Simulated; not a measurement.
## Effective band structure of Nb5W (W on 17 % of the Nb sites, one arrangement)

Aim: the bands of Nb5W (W on 17 % of the Nb sites, one arrangement) unfolded onto the small cell's zone, to see what the second element does to them. Spin–orbit coupling is left out of the bands unless a step names it.

Method: DFT, PBE, plane-wave PAW, default files, scalar-relativistic, in the first sound run; inputs show where later runs differ.

The structure was built from a prototype and need not be the compound's stable phase.

**1. Starting point**

The structure is orthorhombic, space group Cmmm (No. 65). Conventional cell: a = 4.209 Å, b = 12.626 Å, c = 4.209 Å, α = 90.00°, β = 90.00°, γ = 90.00°. W has 12 Nb at 2.98 Å nearest. Nearest to Nb lie 10 Nb at 2.98 Å and 2 W at 2.98 Å. Nearest to Nb lie 8 Nb at 2.98 Å and 4 W at 2.98 Å. Nb has 10 Nb at 2.98 Å and 2 W at 2.98 Å nearest. It derives from Nb. How the cell was made: substitutional alloy; site: Nb; solute: W; fraction 0.1667; sites picked by the rule 'random', which a small cell need not show; lattice typed at the start. Farther neighbours are not listed.

**2. Relaxation**

Atoms near a foreign or missing neighbour move off the ideal sites, so they are relaxed first.

File input.yaml:

```yaml
crystal:
  lattice:
    - [-4.20875, 0.0, 4.20875]
    - [-4.20875, 0.0, -4.20875]
    - [-2.104375, -6.313125, 0.0]
  atoms:
    - { symbol: W, position: [0.3333333333, 0.8333333333, 0.6666666667] }
    - { symbol: Nb, position: [0.1666666667, 0.6666666667, 0.3333333333] }
    - { symbol: Nb, position: [0.0, 0.5, 0.0] }
    - { symbol: Nb, position: [0.3333333333, 0.3333333333, 0.6666666667] }
    - { symbol: Nb, position: [0.1666666667, 0.1666666667, 0.3333333333] }
    - { symbol: Nb, position: [0.0, 0.0, 0.0] }
    - { symbol: Nb, position: [0.8333333333, 0.8333333333, 0.6666666667] }
    - { symbol: Nb, position: [0.6666666667, 0.6666666667, 0.3333333333] }
    - { symbol: Nb, position: [0.5, 0.5, 0.0] }
    - { symbol: W, position: [0.8333333333, 0.3333333333, 0.6666666667] }
    - { symbol: Nb, position: [0.6666666667, 0.1666666667, 0.3333333333] }
    - { symbol: Nb, position: [0.5, 0.0, 0.0] }
kpoints:
  mp_grid: { grid: [6, 6, 6] }
scf:
  occupations: { method: fermi_dirac, width: 0.05 }
  n_extra_bands: 14
hamiltonian:
  xc: pbe
  pseudopotentials: { kind: paw }
output:
  forces: true
relax:
  f_tol: 0.04
  max_steps: 40
```

Run with:

```sh
dft run input.yaml --threads 8 --pin off --max-ram 12288MiB --backend cpu --events-out ev --progress --plain --runs-dir out
```

Numbers of over 12 decimals in the logs are rounded to 6 here.

The program printed:

```text
scf.n_extra_bands = 14 over 79 filled bands (N_el = 158.0): the run solves 93 bands
Engine: dft, x86_64-unknown-linux-gnu
Pseudopotentials: kind: paw
Pseudopotential: W, paw, valence charge 14, recommended cutoff 420 eV (normal), W.paw
Pseudopotential: Nb, paw, valence charge 13, recommended cutoff 420 eV (normal), Nb.paw
Functional definition: PBE
  parameter kappa = 0.804
  parameter beta = 0.066725
  exchange = pbe_x(kappa = kappa, mu = beta*pi^2/3)
  correlation = pbe_c(beta = beta)
Crystal: 12 atoms, lattice volume = 223.656 Å³
Basis set: ecut = 420 eV, 4353 PW (Γ), exchange–correlation on 80×80×90 points (8 copies of the dense FFT grid, shifted against one another)
Bands: 93, of which v1, the nominal top of the filled ones, is band 79 counted from 1 (78 counted from 0)
Symmetry: 8 space group operations
Space group: Cmmm (ITA 65), of the structure as read, at distance tolerance 6.1e-5 Å
k-points: 68 of 216
Non-local potential: W, projectors of the file, l = 0: 3, l = 1: 2, l = 2: 2, l = 3: 1
Non-local potential: Nb, projectors of the file, l = 0: 3, l = 1: 2, l = 2: 2, l = 3: 1
PAW form: soft (Blöchl's): semilocal exchange-correlation on the pseudo side does not see the compensation charge
PAW one-centre angular grid: W, 590 points (default); XC on 64 Gauss nodes
PAW one-centre angular grid: Nb, 590 points (default); XC on 64 Gauss nodes
Initial density: superposition of atomic densities (neutral atoms: chi_scale 0, normalization atom), corrected by the library's trained network
Initial wavefunctions: pseudopotential atomic-orbital guess
Functional: x = pbe(κ = 0.804, μ = 0.219515), c = pbe(β = 0.066725)
SCF iter   1: F=—  HF=-66287.965649 eV  |F-HF|=—  |Δ(HF+E_count)|=         —  Δρ=3.58e-3  dr2=1.60e-2  ethr=1.77e-3  ⟨swp⟩=5.9  Hψ=24013  notcnv=0  defer=8
preconditioner: auto → Kerker (q_TF=auto, 2.575 Å⁻¹)  [metal: Δε(μ)=0.003 eV  Ē_g=3.003 eV  σ=0.050 eV  W_gap=0.02  n_scr=66 (ndim 8)  ℏωp=19.6 eV  f_vac=0.000  D(μ)=18.94/eV (n_scr^D=232)]
SCF iter   2: F=—  HF=-66287.965797 eV  |F-HF|=—  |Δ(HF+E_count)|=   1.48e-4  Δρ=2.06e-3  dr2=5.07e-3  ethr=1.01e-5  ⟨swp⟩=2.2  Hψ=12606  notcnv=0  defer=4
SCF iter   3: F=—  HF=-66287.966445 eV  |F-HF|=—  |Δ(HF+E_count)|=   6.49e-4  Δρ=2.56e-4  dr2=1.37e-4  ethr=3.21e-6  ⟨swp⟩=2.0  Hψ=8380  notcnv=0  defer=4
iter 4 did not close the SCF: its close was put off for the readings that it lacked (scf_convergence_deferred on its scf_iter line)
SCF iter   4: F=-66287.966454 eV  HF=-66287.966455 eV  |F-HF|=7.43e-7  |Δ(HF+E_count)|=   9.29e-6  Δρ=6.29e-5  dr2=5.66e-6  ethr=8.65e-8  ⟨swp⟩=2.3  Hψ=8697  notcnv=0  defer=5
iter 5 did not close the SCF: its close was put off for the readings that it lacked (scf_convergence_deferred on its scf_iter line)
SCF iter   5: F=-66287.966454 eV  HF=-66287.966454 eV  |F-HF|=1.45e-7  |Δ(HF+E_count)|=   1.57e-7  Δρ=1.36e-5  dr2=4.28e-7  ethr=3.58e-9  ⟨swp⟩=1.4  Hψ=6575  notcnv=0  defer=4
SCF iter   6: F=-66287.966454 eV  HF=-66287.966454 eV  |F-HF|=8.83e-9  |Δ(HF+E_count)|=   5.79e-8  Δρ=3.19e-6  dr2=2.37e-8  ethr=2.71e-10  ⟨swp⟩=1.0  Hψ=15434  notcnv=0
SCF 1 converged in 6 iterations: F = -66287.966454 eV  dr2 = 2.37e-8
  greatest PAW one-centre occupation: 1.000 electrons in one spin orbital (limit 2), on the W atom at site 9 (counted from 0), in its partial waves of l = 0
relax step   1: F+E_penalty+E_count = -66287.96645440 eV  Δ(F+E_penalty+E_count) = +0.000e0 eV  max|allowed force component| = 4.322e-1 eV/Å  Δτ_max = 0.0000 Å  (6 SCF iters, dr2 threshold 4.00e-5 eV, accepted)
Initial density: handed on by an earlier stage of this run
Initial wavefunctions: those handed on with the density
iter 1 solved again at ethr=2.67e-3 eV; its pass at ethr=3.10e-3 eV (dr2=4.22e0 eV) is discarded
SCF iter   1: F=—  HF=-66288.231858 eV  |F-HF|=—  |Δ(HF+E_count)|=         —  Δρ=1.97e-2  dr2=4.17e0  ethr=2.67e-3  ⟨swp⟩=1.1  Hψ=20754  notcnv=0  defer=8
preconditioner: auto → Kerker (q_TF=auto, 2.575 Å⁻¹)  [metal: Δε(μ)=0.001 eV  Ē_g=3.035 eV  σ=0.050 eV  W_gap=0.01  n_scr=66 (ndim 8)  ℏωp=19.6 eV  f_vac=0.000  D(μ)=20.17/eV (n_scr^D=250)]
SCF iter   2: F=—  HF=-66288.000250 eV  |F-HF|=—  |Δ(HF+E_count)|=   2.32e-1  Δρ=9.11e-3  dr2=8.48e-1  ethr=2.64e-3  ⟨swp⟩=1.1  Hψ=6315  notcnv=0  defer=8
SCF iter   3: F=—  HF=-66287.941292 eV  |F-HF|=—  |Δ(HF+E_count)|=   5.90e-2  Δρ=1.58e-3  dr2=7.73e-3  ethr=5.36e-4  ⟨swp⟩=2.3  Hψ=8268  notcnv=0  defer=13
SCF iter   4: F=—  HF=-66287.940767 eV  |F-HF|=—  |Δ(HF+E_count)|=   5.25e-4  Δρ=2.08e-4  dr2=6.22e-5  ethr=4.89e-6  ⟨swp⟩=2.1  Hψ=8583  notcnv=0  defer=17
iter 5 did not close the SCF: its close was put off for the readings that it lacked (scf_convergence_deferred on its scf_iter line)
SCF iter   5: F=-66287.940780 eV  HF=-66287.940781 eV  |F-HF|=1.15e-6  |Δ(HF+E_count)|=   1.46e-5  Δρ=4.61e-5  dr2=4.37e-6  ethr=3.94e-8  ⟨swp⟩=2.2  Hψ=9392  notcnv=0  defer=17
SCF iter   6: F=-66287.940782 eV  HF=-66287.940782 eV  |F-HF|=1.60e-7  |Δ(HF+E_count)|=   3.37e-7  Δρ=9.91e-6  dr2=3.04e-7  ethr=2.76e-9  ⟨swp⟩=2.1  Hψ=19088  notcnv=0
SCF 2 converged in 6 iterations: F = -66287.940782 eV  dr2 = 3.04e-7
relax step   2: F+E_penalty+E_count = -66287.94078161 eV  Δ(F+E_penalty+E_count) = +2.567e-2 eV  max|allowed force component| = 4.475e-1 eV/Å  Δτ_max = 0.1074 Å  (6 SCF iters, dr2 threshold 1.17e-5 eV, rejected (line search))
iter 1 solved again at ethr=8.88e-4 eV; its pass at ethr=3.10e-3 eV (dr2=1.40e0 eV) is discarded
SCF iter   1: F=—  HF=-66288.127664 eV  |F-HF|=—  |Δ(HF+E_count)|=         —  Δρ=1.13e-2  dr2=1.42e0  ethr=8.88e-4  ⟨swp⟩=1.3  Hψ=18440  notcnv=0  defer=13
preconditioner: auto → Kerker (q_TF=auto, 2.575 Å⁻¹)  [metal: Δε(μ)=0.003 eV  Ē_g=3.004 eV  σ=0.050 eV  W_gap=0.02  n_scr=66 (ndim 8)  ℏωp=19.6 eV  f_vac=0.000  D(μ)=18.99/eV (n_scr^D=232)]
SCF iter   2: F=—  HF=-66288.046816 eV  |F-HF|=—  |Δ(HF+E_count)|=   8.08e-2  Δρ=5.33e-3  dr2=3.06e-1  ethr=8.88e-4  ⟨swp⟩=1.1  Hψ=6316  notcnv=0  defer=13
SCF iter   3: F=—  HF=-66288.025652 eV  |F-HF|=—  |Δ(HF+E_count)|=   2.12e-2  Δρ=9.83e-4  dr2=2.20e-3  ethr=1.94e-4  ⟨swp⟩=2.7  Hψ=8655  notcnv=0  defer=14
SCF iter   4: F=—  HF=-66288.025566 eV  |F-HF|=—  |Δ(HF+E_count)|=   8.62e-5  Δρ=1.69e-4  dr2=1.84e-4  ethr=1.39e-6  ⟨swp⟩=2.0  Hψ=8588  notcnv=0  defer=13
SCF iter   5: F=—  HF=-66288.025555 eV  |F-HF|=—  |Δ(HF+E_count)|=   1.08e-5  Δρ=3.87e-5  dr2=9.26e-6  ethr=1.16e-7  ⟨swp⟩=2.0  Hψ=7876  notcnv=0  defer=13
SCF iter   6: F=—  HF=-66288.025272 eV  |F-HF|=—  |Δ(HF+E_count)|=   2.83e-4  Δρ=9.13e-6  dr2=4.60e-7  ethr=5.86e-9  ⟨swp⟩=2.0  Hψ=7383  notcnv=0  defer=14
SCF iter   7: F=-66288.025272 eV  HF=-66288.025272 eV  |F-HF|=5.68e-10  |Δ(HF+E_count)|=   1.31e-8  Δρ=1.24e-6  dr2=2.91e-9  ethr=6.33e-11  ⟨swp⟩=4.0  Hψ=19509  notcnv=0
SCF 3 converged in 7 iterations: F = -66288.025272 eV  dr2 = 2.91e-9
relax step   3: F+E_penalty+E_count = -66288.02527201 eV  Δ(F+E_penalty+E_count) = -5.882e-2 eV  max|allowed force component| = 4.270e-2 eV/Å  Δτ_max = 0.0514 Å  (7 SCF iters, accepted)
SCF iter   1: F=—  HF=-66288.027406 eV  |F-HF|=—  |Δ(HF+E_count)|=         —  Δρ=8.63e-4  dr2=1.32e-3  ethr=1.58e-4  ⟨swp⟩=2.2  Hψ=9027  notcnv=0  defer=13
preconditioner: auto → Kerker (q_TF=auto, 2.575 Å⁻¹)  [metal: Δε(μ)=0.005 eV  Ē_g=3.008 eV  σ=0.050 eV  W_gap=0.02  n_scr=66 (ndim 8)  ℏωp=19.6 eV  f_vac=0.000  D(μ)=19.21/eV (n_scr^D=232)]
SCF iter   2: F=—  HF=-66288.027460 eV  |F-HF|=—  |Δ(HF+E_count)|=   5.43e-5  Δρ=5.16e-4  dr2=4.57e-4  ethr=8.36e-7  ⟨swp⟩=2.0  Hψ=8879  notcnv=0  defer=13
SCF iter   3: F=—  HF=-66288.027393 eV  |F-HF|=—  |Δ(HF+E_count)|=   6.69e-5  Δρ=5.80e-5  dr2=6.26e-6  ethr=2.90e-7  ⟨swp⟩=2.1  Hψ=8263  notcnv=0  defer=13
SCF iter   4: F=—  HF=-66288.027099 eV  |F-HF|=—  |Δ(HF+E_count)|=   2.94e-4  Δρ=1.41e-5  dr2=4.66e-7  ethr=3.96e-9  ⟨swp⟩=2.2  Hψ=9736  notcnv=0  defer=13
iter 5 did not close the SCF: its close was put off for the readings that it lacked (scf_convergence_deferred on its scf_iter line)
SCF iter   5: F=-66288.027099 eV  HF=-66288.027099 eV  |F-HF|=4.95e-9  |Δ(HF+E_count)|=   4.66e-8  Δρ=2.84e-6  dr2=1.77e-8  ethr=2.95e-10  ⟨swp⟩=2.0  Hψ=8525  notcnv=0  defer=13
SCF iter   6: F=-66288.027099 eV  HF=-66288.027099 eV  |F-HF|=7.28e-11  |Δ(HF+E_count)|=  3.20e-10  Δρ=6.99e-7  dr2=8.80e-10  ethr=1.12e-11  ⟨swp⟩=1.6  Hψ=17348  notcnv=0
SCF 4 converged in 6 iterations: F = -66288.027099 eV  dr2 = 8.80e-10
relax step   4: F+E_penalty+E_count = -66288.02709913 eV  Δ(F+E_penalty+E_count) = -1.827e-3 eV  max|allowed force component| = 3.140e-2 eV/Å  Δτ_max = 0.0071 Å  (6 SCF iters, accepted)
NSCF: frozen V_eff on 68 k-points
the search or the solves at the SCF's close seem to have found levels that the self-consistency loop had missed (the run counts 1). By its estimate they hold under 1e-12 electrons; where the run keeps them, the occupations were computed again with them
SCF converged after 6 iterations
Free energy (F): -66288.027099 eV
Harris-Foulkes:  -66288.027099 eV  (|F-HF|=7.28e-11)
Internal energy: -66287.870824 eV  (E = F + TS)
E sigma→0 (E₀):  -66287.948961 eV
Entropy (-TS):   -0.156276 eV (-13.023 meV/atom)
Fermi energy:    17.598018 eV
--- Per-component energies (eV) ---
  E_band       = -1031.797234
  E_kinetic    = 4829.292139
  E_local      = -8594.953646  (includes V_loc(G=0)·N_el)
  E_nonlocal   = 1196.426274
  E_hartree    = 2729.431658
  E_xc         = -2282.608773
  E_vxc        = -2598.049219  (∫ρ·V_xc dr)
  E_paw        = -47856.783288  (= ΣΔE_a)
  E_vpaw       = -1323.375952  (= ΣTr[D̂ρ^β])
  E_aug_tail   = -0.000041  (compensation charges beyond the density's cutoff)
  E_ewald      = -16308.675145
  E_smearing   = -0.156276  (= −TS)
  E_closure    = -0.000000  (closes the sum)
  Σ components = -66288.027099   (vs F -66288.027099, Δ=0.00e0)
--- Forces (eV/Å), atoms counted from 1 ---
  atom   1  W      0.00000000    -0.00000000     0.00000000
  atom   2  Nb    -0.00026992    -0.03140266     0.00000000
  atom   3  Nb     0.00026992     0.03140266     0.00000000
  atom   4  Nb    -0.00000000     0.00000000     0.00000000
  atom   5  Nb    -0.00033135     0.02846319     0.00000000
  atom   6  Nb     0.00033135    -0.02846319     0.00000000
  atom   7  Nb     0.00000000     0.00000000     0.00000000
  atom   8  Nb    -0.00033135     0.02846319     0.00000000
  atom   9  Nb     0.00033135    -0.02846319     0.00000000
  atom  10  W      0.00000000    -0.00000000     0.00000000
  atom  11  Nb    -0.00026992    -0.03140266     0.00000000
  atom  12  Nb     0.00026992     0.03140266     0.00000000
  max |Σ_I F_I| component: 6.94e-18 eV/Å
--- Band table (eV; the first three rows and the last of 68) ---
  k-point 0: bands = [... 75 lower, 17.4506, 17.5144, 17.5438, 17.5828, 17.6061, 17.8000, 17.8885, 18.0389, ... 10 higher]
  k-point 1: bands = [... 75 lower, 17.4498, 17.5682, 17.6674, 17.6730, 17.6762, 17.8311, 17.8366, 17.9174, ... 10 higher]
  k-point 2: bands = [... 75 lower, 17.3768, 17.5665, 17.6671, 17.8319, 17.8378, 17.9170, 17.9361, 17.9369, ... 10 higher]
  k-point 67: bands = [... 75 lower, 16.5041, 16.5524, 16.5629, 16.8474, 17.0386, 17.0618, 17.1269, 17.4791, ... 10 higher]
--- Relaxed structure (4 steps of the walk, 3 accepted, 0 SCFs on fresh bases) ---
  F+E_penalty+E_count = -66288.02709913 eV   max|allowed force component| = 3.140e-2 eV/Å
  atoms:
    - { symbol: W, position: [0.333333, 0.833333, 0.666667] }
    - { symbol: Nb, position: [0.164393, 0.664393, 0.342602] }
    - { symbol: Nb, position: [0.00227335, 0.502273, -0.00926876] }
    - { symbol: Nb, position: [0.333333, 0.333333, 0.666667] }
    - { symbol: Nb, position: [0.166124, 0.166124, 0.335718] }
    - { symbol: Nb, position: [0.00054307, 0.00054307, -0.00238478] }
    - { symbol: Nb, position: [0.833333, 0.833333, 0.666667] }
    - { symbol: Nb, position: [0.666124, 0.666124, 0.335718] }
    - { symbol: Nb, position: [0.500543, 0.500543, -0.00238478] }
    - { symbol: W, position: [0.833333, 0.333333, 0.666667] }
    - { symbol: Nb, position: [0.664393, 0.164393, 0.342602] }
    - { symbol: Nb, position: [0.502273, 0.00227335, -0.00926876] }
```

It took 28 s on 8 threads of AMD EPYC 7B13 (Zen 3), shared host; peak memory 1.9 GiB; 3.5 min of CPU time.

Relaxation path:

```csv
step,energy less that of the first step (eV),largest force component (eV/Å)
1,0.0000,0.4322
2,0.0257,0.4475
3,-0.0588,0.0427
4,-0.0606,0.0314
```

Relaxation step 2 was tried and not accepted.

The run keeps the 8 symmetry operations that it works with, so distortions that break them were not tested.

The atoms that moved most (Å):

```csv
atom,dx,dy,dz,length
Nb2,0.000,-0.059,0.000,0.059
Nb11,0.000,-0.059,0.000,0.059
Nb12,0.000,0.059,0.000,0.059
Nb3,0.000,0.059,0.000,0.059
Nb8,0.000,-0.015,0.000,0.015
Nb5,0.000,-0.015,0.000,0.015
Nb9,0.000,0.015,0.000,0.015
Nb6,0.000,0.015,0.000,0.015
```

Numbers from this step:

```yaml
free_energy: -66288.0271 eV
energy_at_zero_smearing: -66287.9490 eV
smearing_term_ts: 0.1563 eV
fermi_energy: 17.60 eV
symmetry_operations: 8
```

The relaxation ends 5.1 meV an atom lower, with a largest force component of 0.031 eV/Å.

(Part 1 of 3 ends here.)

[Logs are printed without paths, hosts, clocks, repeated set-up lines and the standing remarks that a program may print on its own settings, such as how far it seeks lower states.]

[Hosts, paths, dates, database ids (printed as entryN), source tags and the programs' standing remarks are cut or masked in the printed files.]

[Maps of the electrostatic potential energy from the program leave out the sawtooth potential of an applied field or a dipole correction, so their vacuum need not be flat; work functions include it.]
